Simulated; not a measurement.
# From PBEsol to G0W0: ZrSeS (1T monolayer)

Wanted: the fundamental gap of ZrSeS (1T monolayer) with a many-body correction, and what it costs.

Main program and level: unnamed code; PBEsol, then G0W0 on it, plane waves, PAW.

## (1) Set-up

The cell holds 3 atoms: 1 Zr, 1 S and 1 Se. Its edges and angles: a = 3.659 Å, b = 3.659 Å, c = 29.300 Å, α = 90.0°, β = 90.0°, γ = 120.0°. Vacuum lies along c.

The structure was relaxed with PBEsol-D3(BJ). The runs that relaxed it are not among those shown. The Coulomb interaction is cut off across the vacuum.

## (2) Bands along the symmetry lines

The cheap functional maps the bands first; the places of the edges decide which points the dearer methods must see.

This step: DFT, PBEsol, plane waves, PAW; PAW set soft_1.

The input, input.yaml:

```yaml
crystal:
  lattice:
    - [3.6593573383, 0.0, 0.0]
    - [-1.8296786691, 3.1690964165, 0.0]
    - [0.0, 0.0, 29.3]
  atoms:
    - { symbol: Zr, position: [0.0, 0.0, 0.5040605163] }
    - { symbol: S, position: [0.3333333333, 0.6666666667, 0.5518313678] }
    - { symbol: Se, position: [0.6666666667, 0.3333333333, 0.4481686322] }
  periodic: [true, true, false]
kpoints:
  mp_grid: { grid: [6, 6, 1] }
  band_path:
    path:
      - [0, 0, 0]
      - [0.5, 0, 0]
      - [0.3333333333333, 0.3333333333333, 0]
      - [0, 0, 0]
    npoints: 10
hamiltonian:
  xc: pbesol
  pseudopotentials: { kind: paw, paw: { folder: soft_1 }, xc_functional: pbe }
scf:
  occupations: { method: fermi_dirac, width: 0.02 }
  n_extra_bands: 5
output:
  eigenvalues: true
  write_density: true
  write_potential: true
  elf: true
  volumetric_format: npy
```

The run is started by

```console
> dft run input.yaml --threads 4 --pin off --max-ram 17510MiB --backend cpu --events-out ev --progress --plain --runs-dir out
```

Numbers of over 12 decimals in the logs are rounded to 6 here.

What it wrote:

```text
scf.n_extra_bands = 5 over 17 filled bands (N_el = 34.0): the run solves 22 bands
Engine: dft, aarch64-unknown-linux-gnu
Pseudopotentials: kind: paw
Pseudopotential: Zr, paw, valence charge 12, recommended cutoff 420 eV (normal), soft_1/Zr.paw
Pseudopotential: S, paw, valence charge 6, recommended cutoff 420 eV (normal), soft_1/S.paw
Pseudopotential: Se, paw, valence charge 16, recommended cutoff 420 eV (normal), soft_1/Se.paw
Functional definition: PBEsol
  exchange = pbesol_x
  correlation = pbesol_c
Crystal: 3 atoms, lattice volume = 339.788 Å³
Basis set: ecut = 420 eV, 6577 PW (Γ)
Bands: 22, of which v1, the nominal top of the filled ones, is band 17 counted from 1 (16 counted from 0)
Symmetry: 6 space group operations
Space group: P3m1 (ITA 156), of the structure as read, at distance tolerance 7.0e-5 Å
k-points: 7 of 36 (time reversal used)
Non-local potential: Zr, projectors of the file, l = 0: 3, l = 1: 2, l = 2: 2, l = 3: 1
Non-local potential: S, projectors of the file, l = 0: 2, l = 1: 2, l = 2: 1
Non-local potential: Se, projectors of the file, l = 0: 2, l = 1: 2, l = 2: 3, l = 3: 1
PAW form: soft (Blöchl's): semilocal exchange-correlation on the pseudo side does not see the compensation charge
PAW frozen core: Zr, regenerated for the run's functional, and the local potential with it (the file was generated under x = pbe(κ = 0.804, μ = 0.219515), c = pbe(β = 0.066725))
PAW frozen core: S, regenerated for the run's functional, and the local potential with it (the file was generated under x = pbe(κ = 0.804, μ = 0.219515), c = pbe(β = 0.066725))
PAW frozen core: Se, regenerated for the run's functional, and the local potential with it (the file was generated under x = pbe(κ = 0.804, μ = 0.219515), c = pbe(β = 0.066725))
PAW one-centre angular grid: Zr, 590 points (default); XC on 64 Gauss nodes
PAW one-centre angular grid: S, 110 points (default); XC on 64 Gauss nodes
PAW one-centre angular grid: Se, 590 points (default); XC on 64 Gauss nodes
Initial density: superposition of atomic densities (neutral atoms: chi_scale 0, normalization atom)
Initial wavefunctions: pseudopotential atomic-orbital guess
Functional: x = pbesol(κ = 0.804, μ = 0.123457), c = pbesol(β = 0.046)
SCF iter   1: F=—  HF=-10442.729491 eV  |F-HF|=—  |Δ(HF+E_count)|=         —  Δρ=1.95e-2  dr2=2.02e0  ethr=3.10e-3  ⟨swp⟩=16.0  Hψ=1303  notcnv=0
preconditioner: auto → none  [insulator: Δε(μ)=1.101 eV  Ē_g=8.746 eV  σ=0.020 eV  W_gap=1.00  n_scr=16 (ndim 8)  ℏωp=8.1 eV  f_vac=0.759  D(μ)=0.00/eV (n_scr^D=0)  ε∞_Penn≈1.8]
SCF iter   2: F=—  HF=-10442.135035 eV  |F-HF|=—  |Δ(HF+E_count)|=   5.94e-1  Δρ=8.69e-3  dr2=3.20e-1  ethr=3.10e-3  ⟨swp⟩=4.9  Hψ=464  notcnv=0  defer=6
SCF iter   3: F=—  HF=-10442.142024 eV  |F-HF|=—  |Δ(HF+E_count)|=   6.99e-3  Δρ=5.44e-3  dr2=4.62e-1  ethr=9.40e-4  ⟨swp⟩=4.3  Hψ=328  notcnv=0  defer=6
SCF iter   4: F=—  HF=-10442.094595 eV  |F-HF|=—  |Δ(HF+E_count)|=   4.74e-2  Δρ=3.30e-3  dr2=1.30e-1  ethr=9.40e-4  ⟨swp⟩=4.0  Hψ=291  notcnv=0  defer=5
SCF iter   5: F=—  HF=-10442.080686 eV  |F-HF|=—  |Δ(HF+E_count)|=   1.39e-2  Δρ=1.80e-3  dr2=2.18e-2  ethr=3.82e-4  ⟨swp⟩=3.3  Hψ=279  notcnv=0  defer=5
SCF iter   6: F=—  HF=-10442.078974 eV  |F-HF|=—  |Δ(HF+E_count)|=   1.71e-3  Δρ=1.14e-3  dr2=7.21e-3  ethr=6.40e-5  ⟨swp⟩=2.3  Hψ=233  notcnv=0  defer=5
SCF iter   7: F=—  HF=-10442.078321 eV  |F-HF|=—  |Δ(HF+E_count)|=   6.53e-4  Δρ=4.22e-4  dr2=1.09e-3  ethr=2.12e-5  ⟨swp⟩=2.0  Hψ=210  notcnv=0  defer=5
SCF iter   8: F=—  HF=-10442.078231 eV  |F-HF|=—  |Δ(HF+E_count)|=   9.03e-5  Δρ=8.70e-5  dr2=5.47e-5  ethr=3.21e-6  ⟨swp⟩=2.6  Hψ=219  notcnv=0  defer=5
SCF iter   9: F=—  HF=-10442.078219 eV  |F-HF|=—  |Δ(HF+E_count)|=   1.20e-5  Δρ=1.88e-5  dr2=2.49e-6  ethr=1.61e-7  ⟨swp⟩=3.4  Hψ=325  notcnv=0  defer=5
SCF iter  10: F=-10442.078218 eV  HF=-10442.078218 eV  |F-HF|=6.01e-8  |Δ(HF+E_count)|=   6.43e-7  Δρ=3.90e-6  dr2=8.02e-8  ethr=2.94e-10  ⟨swp⟩=12.3  Hψ=840  notcnv=0
SCF 1 converged in 10 iterations: F = -10442.078218 eV  dr2 = 8.02e-8
  greatest PAW one-centre occupation: 1.000 electrons in one spin orbital (limit 2), on the Se atom at site 2 (counted from 0), in its partial waves of l = 2
NSCF: frozen V_eff on 31 k-points
WARN: The output density's exchange-correlation potential varies sharply where the density is thin. Do not read a vacuum level from v_tot or v_xc, or from such a field of the output density. On a cell that repeats whose density bears no net charge and no dipole along the vacuum's axis use v_es (v_loc + v_h of the components); under efield.dipole_correction with no amplitude use v_es + v_field, which holds any externa [...]
SCF converged after 10 iterations
Free energy (F): -10442.078218 eV
Harris-Foulkes:  -10442.078218 eV  (|F-HF|=6.01e-8)
Internal energy: -10442.078218 eV  (E = F + TS)
E sigma→0 (E₀):  -10442.078218 eV
Entropy (-TS):   -0.000000 eV (-0.000 meV/atom)
Fermi energy:    -5.483091 eV
--- Per-component energies (eV) ---
  E_band       = -1003.073574
  E_kinetic    = 533.228186
  E_local      = -56538.229396  (includes V_loc(G=0)·N_el)
  E_nonlocal   = -243.685250
  E_hartree    = 27947.788412
  E_xc         = -327.027622
  E_vxc        = -356.196923  (∫ρ·V_xc dr)
  E_paw        = -5587.953793  (= ΣΔE_a)
  E_vpaw       = -293.756848  (= ΣTr[D̂ρ^β])
  E_aug_tail   = -0.000401  (compensation charges beyond the density's cutoff)
  E_ewald      = 23772.565524
  E_core_change = 1.236122  (= ΣΔE_core)
  E_smearing   = -0.000000  (= −TS)
  E_closure    = 0.000000  (closes the sum)
  Σ components = -10442.078218   (vs F -10442.078218, Δ=0.00e0)
--- Band table (eV; the first three rows and the last of 7) ---
  k-point 0: bands = [... 13 lower, -8.6721, -7.0630, -5.7193, -5.7193, -4.5540, -4.5540, -3.8141, -0.9292, ... 1 higher]
  k-point 1: bands = [... 13 lower, -8.5471, -7.4106, -6.5762, -6.3989, -4.5908, -3.7391, -3.3582, -1.7927, ... 1 higher]
  k-point 2: bands = [... 13 lower, -8.6226, -8.4787, -6.9867, -6.7913, -5.0547, -3.0426, -2.8174, -1.0183, ... 1 higher]
  k-point 6: bands = [... 13 lower, -9.2989, -8.1090, -7.8805, -7.8142, -3.7328, -3.2432, -3.0109, -1.0001, ... 1 higher]
```

Elapsed: 6.8 s, on 4 threads of Arm Neoverse V1, shared host; peak memory 0.54 GiB; 22 s of CPU time.

The column dr2 measures how far the density is from self-consistency, as an energy; F and HF (Harris–Foulkes) agree once it is small.

This step gave:

```
filled bands                    : 17
gap                             : 0.4806 eV
valence top at                  : Γ
conduction bottom at            : M
least direct gap                : 1.165 eV
cell height                     : 29.30 Å
thickness between outer atoms   : 3.037 Å
ionisation potential (top face) : 5.697 eV
electron affinity (top face)    : 5.217 eV
```

The gap is indirect, with the least direct gap 0.68 eV higher.

The electronic bands at the labelled points (eV, zero at the top of the highest nominally filled band):

```
  point  band 14  band 15  band 16  band 17  band 18  band 19  band 20  band 21
      Γ    -2.95    -1.34     0.00     0.00     1.17     1.17     1.91     4.79
halfway    -2.76    -2.65    -0.97    -0.91     0.88     2.40     2.63     4.07
      M    -2.83    -2.81    -1.61    -1.06     0.48     2.93     3.29     5.13
halfway    -2.83    -2.58    -2.10    -1.67     1.28     2.82     2.97     4.51
      K    -3.58    -2.39    -2.16    -2.09     1.99     2.48     2.71     4.72
halfway    -3.10    -2.45    -1.69    -0.92     1.46     1.91     3.02     4.05
      Γ    -2.95    -1.34     0.00     0.00     1.17     1.17     1.91     4.79
```

Valence density in the ca plane at fractional y = 0.000, with atoms of Zr within 0.2 Å of it. It is the smooth field of the valence electrons, not physical close to the nuclei.

Ten steps, logarithmic in the rise over the least value, from '0' (0.0 e/Å³) to '9' (4.1 e/Å³), each cell a mean:
```
00000000000000122479998521100000000000000000
00000000000001223458886432100000000000000000
00000000000011234445554433210000000000000000
00000000000012344443334444310000000000000000
00000000000012445443334454321000000000000000
00000000000012345443334444321000000000000000
00000000000012344444444443210000000000000000
00000000000001233456775432210000000000000000
00000000000001122469997422100000000000000000
00000000000000112479998521100000000000000000
```
Columns run along c (16.0 Å, from fractional 0.25 to 0.80 of the cell), rows up along a (3.7 Å). Atoms in or near the plane, at fractional coordinates: Zr at (0.50, 0.00).

Electrostatic potential energy in the ca plane at fractional y = 0.000, with atoms of Zr within 0.2 Å of it. With pseudopotentials it is smooth inside the atoms' cores, unlike the true potential.

Ten even steps from '0' (-44 eV) to '9' (0 eV), each cell a mean:
```
99999999999999999999872000058999999999999999
99999999999999999999985100378999999999999999
99999999999999999999887655788999999999999999
99999999999999999998888888888899999999999999
99999999999999999988788988888899999999999999
99999999999999999998888888888899999999999999
99999999999999999998888777788999999999999999
99999999999999999999986312578999999999999999
99999999999999999999973000168999999999999999
99999999999999999999872000048999999999999999
```
Columns run along c (16.0 Å, from fractional 0.20 to 0.75 of the cell; values clipped at the 3rd and 97th percentile), rows up along a (3.7 Å). Atoms in or near the plane, at fractional coordinates: Zr at (0.50, 0.00).

(Part 1 of 2 ends here.)

[Paths, hosts, dates, memory and timing lines, banners, echoed tables and standing remarks are left out of the program output.]

[Logs are printed without paths, hosts, clocks, repeated set-up lines and the standing remarks that a program may print on its own settings, such as how far it seeks lower states.]

[Runs of the session that timed out or met a known fault of the program may be left out.]

[Cells called generated may have been cut or substituted from an entry of the Crystallography Open Database or the Materials Project.]

[Hosts, paths, dates, database ids (printed as entryN), source tags and the programs' standing remarks are cut or masked in the printed files.]
